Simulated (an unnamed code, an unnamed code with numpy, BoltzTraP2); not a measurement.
# Strain and the band edges of LuGaP2 (invented, CuAu-ordered zincblende type), part 2 of 2

Aim: how do the band edges of LuGaP2 (invented, CuAu-ordered zincblende type) move and split under small strains? The cell was relaxed beforehand at this level; its volume lies 15.1 % under that of the starting entry.

unnamed code; DFT PBEsol, scalar-relativistic, plane waves, PAW.

So far. Step 5 (Strained cell: uniform, -0.5 %): The pressure is 1.07 GPa.

### 8. Strained cell: along z, +0.5 % (continued)

From the run's Fermi level; bands 1 to 24 are filled. Levels at the listed points:

| k1 | k2 | k3 | band 22 (eV) | band 23 (eV) | band 24 (eV) | band 25 (eV) | band 26 (eV) | band 27 (eV) |
| --- | --- | --- | --- | --- | --- | --- | --- | --- |
| 0.5 | 0.5 | 0 | -2.057 | -2.057 | -0.5149 | 0.1033 | 1.702 | 1.702 |
| 0 | 0 | 0 | -1.126 | -0.7337 | -0.7337 | 0.3648 | 1.208 | 3.274 |
| 0 | 0 | 0.5 | -2.052 | -0.1036 | -0.1036 | 1.967 | 2.183 | 2.659 |

### 9. Strained cell: along z, -0.5 %

The same strain reversed: the difference of the two runs gives the linear term.

The cell differs from the one that the last finished run ended in (c 6.034 → 5.974 Å).

The input, input.yaml:

```yaml
crystal:
  lattice:
    - [4.0135531213, 0.0, 0.0]
    - [0.0, 4.0135531213, 0.0]
    - [0.0, 0.0, 5.9743229599]
  atoms:
    - { symbol: Ga, position: [0.0, 0.0, 0.0] }
    - { symbol: Lu, position: [0.5, 0.5, 0.5] }
    - { symbol: P, position: [0.0, 0.5, 0.2197950961] }
    - { symbol: P, position: [0.5, 0.0, 0.7802049039] }
kpoints:
  mp_grid: { grid: [8, 8, 6] }
hamiltonian:
  xc: pbesol
scf:
  occupations: { method: gaussian, width: 0.01 }
  n_extra_bands: 8
output:
  forces: true
  stress: true
  eigenvalues: true
  eigenstates: { kpoints: [[0.5, 0.5, 0.0], [0.0, 0.0, 0.0], [0.0, 0.0, 0.5]] }
  write_potential: true
  volumetric_format: npy
relax:
  adjacent_minimum: "off"
  f_tol: 0.002
  max_steps: 30
```

Run with:

```sh
$ dft run input.yaml --threads 2 --pin off --max-ram 5120MiB --backend cpu --events-out ev --progress --plain --runs-dir out
```

Numbers of over 12 decimals in the logs are rounded to 6 here.

Log:

```text
[...]
Crystal: 4 atoms, lattice volume = 96.238 Å³
Basis set: ecut = 420 eV, 1851 PW (Γ), exchange–correlation on 54×54×80 points (8 copies of the dense FFT grid, shifted against one another)
Bands: 32, of which v1, the nominal top of the filled ones, is band 24 counted from 1 (23 counted from 0)
Symmetry: 8 space group operations
[...]
k-point 59: bands = [... 20 lower, 5.5395, 5.6449, 5.6449, 5.8417, 9.6503, 9.6503, 10.3505, 11.9680, ... 4 higher]
--- Relaxed structure (3 steps of the walk, 3 accepted, 0 SCFs on fresh bases) ---
  F+E_penalty+E_count = -19836.94520860 eV   max|allowed force component| = 8.023e-6 eV/Å
  atoms:
    - { symbol: Ga, position: [0, 0.0, 0.0] }
    - { symbol: Lu, position: [0.5, 0.5, 0.500000] }
    - { symbol: P, position: [0, 0.5, 0.219685] }
    - { symbol: P, position: [0.5, 0.0, 0.780315] }
[key lines of the parts left out:]
SCF converged after 3 iterations
Free energy (F): -19836.945209 eV
Fermi energy:    7.689812 eV
P = ⅓ Tr σ = 0.3891 GPa (3.891 kbar)
```

Run time: 9 s. Hardware: 2 threads of AMD EPYC 9R45, shared host; peak memory 0.53 GiB; 17 s of CPU time.

From the run's Fermi level; bands 1 to 24 are filled. Levels at the listed points:

| k1 | k2 | k3 | band 22 (eV) | band 23 (eV) | band 24 (eV) | band 25 (eV) | band 26 (eV) | band 27 (eV) |
| --- | --- | --- | --- | --- | --- | --- | --- | --- |
| 0.5 | 0.5 | 0 | -2.066 | -2.066 | -0.4998 | 0.1235 | 1.695 | 1.695 |
| 0 | 0 | 0 | -1.121 | -0.7586 | -0.7586 | 0.3675 | 1.164 | 3.291 |
| 0 | 0 | 0.5 | -2.117 | -0.1238 | -0.1238 | 1.993 | 2.161 | 2.677 |

### 10. Deformation potentials

Levels of different cells share no zero. Differences between bands need none; single edges are taken against the potential at the nuclei and a deep semicore band.

This step: DFT PBEsol, scalar-relativistic, plane waves, PAW (unnamed code with numpy post-processing).

This step gave:

```
modulus for uniform scaling (Voigt)     : 69.1 GPa
conduction volume potential             : 3.951 eV, from the deepest semicore band
valence volume potential                : 2.043 eV, from the deepest semicore band
longitudinal constants                  : 107.6, 107.6, 117.8 GPa, along x, y and z of the run's Cartesian frame, ions relaxed
effective acoustic potentials           : 3.77, 4.83 eV, electrons and holes, as the scattering model takes them: the volume part, with a shear part where a uniaxial potential or b and d were obtained; below cubic symmetry the r.m.s. over the strain directions that were run, each counted once
bulk modulus                            : 67.3 GPa
volume deformation potential of the gap : 1.908 eV, dE_gap/dlnV
pressure coefficient of the gap         : -49 meV/GPa
```

Central differences at +-0.005; hydro per unit volume strain; mean over a degenerate set; potential at the nuclei: smooth potential under a Gaussian of 0.2 Å, mean over atoms; neither reference gives absolute potentials. Deformation, by row:

| strain | band | point | kx (Å⁻¹) | ky (Å⁻¹) | kz (Å⁻¹) | dE/d(strain), from the electrostatic potential at the nuclei (eV) | the same from the deepest semicore band (eV) | lowest branch less the mean (eV) | highest branch less the mean (eV) |
| --- | --- | --- | --- | --- | --- | --- | --- | --- | --- |
| hydro | conduction | M | -0.783 | -0.783 | 0 | 1.874 | 3.951 | - | - |
| hydro | conduction | Γ | 0 | 0 | 0 | -0.908 | 1.169 | - | - |
| hydro | valence | Z | 0 | 0 | -0.523 | -0.034 | 2.043 | 0 | 0 |
| xx | conduction | M | -0.783 | -0.783 | 0 | 3.524 | 4.967 | - | - |
| xx | conduction | Γ | 0 | 0 | 0 | -1.527 | -0.084 | - | - |
| xx | valence | Z | 0 | 0 | -0.523 | -1.356 | 0.087 | -3.327 | 3.327 |
| zz | conduction | M | -0.783 | -0.783 | 0 | -1.404 | 1.932 | - | - |
| zz | conduction | Γ | 0 | 0 | 0 | 0.35 | 3.686 | - | - |
| zz | valence | Z | 0 | 0 | -0.523 | 2.628 | 5.964 | 0 | 0 |

One per cent more volume, by uniform scaling, moves the gap of 0.23 eV by +19 meV.

### 11. Summary of results

```yaml
modulus_for_uniform_scaling_voigt: 69.1 GPa
conduction_volume_potential: 3.951 eV, from the deepest semicore band
valence_volume_potential: 2.043 eV, from the deepest semicore band
longitudinal_constants: 107.6, 107.6, 117.8 GPa, along x, y and z of the run's Cartesian frame, ions relaxed
effective_acoustic_potentials: 3.77, 4.83 eV, electrons and holes, as the scattering model takes them: the volume part, with a shear part where a uniaxial potential or b and d were obtained; below cubic symmetry the r.m.s. over the strain directions that were run, each counted once
bulk_modulus: 67.3 GPa
volume_deformation_potential_of_the_gap: 1.908 eV, dE_gap/dlnV
pressure_coefficient_of_the_gap: -49 meV/GPa
```

**Reading.** The gap changes by 1.91 eV per unit of uniform volume strain, and by -49 meV per GPa of hydrostatic pressure. Uniform shrinking of the cell narrows the gap. Pressure strains the axes unevenly, so the pressure coefficient follows from the strain along each axis and is not the volume potential over the bulk modulus. Differences between bands need no reference. Shifts of a single edge depend on the reference, and neither one used here is absolute. Spin–orbit coupling is left out, which can shift and split bands of the heavier elements. The structure was built on a prototype and is not known to exist; its stability against other structures was not tested. Below cubic symmetry pressure strains the axes unequally, so the pressure coefficient is built from the potentials along the axes and differs from −a/B.

[Launcher and loader lines and one remark on files are left out of these logs.]

[Logs are printed without paths, hosts, clocks, repeated set-up lines and the standing remarks that a program may print on its own settings, such as how far it seeks lower states.]

[Hosts, paths, dates, database ids (printed as entryN), source tags and the programs' standing remarks are cut or masked in the printed files.]
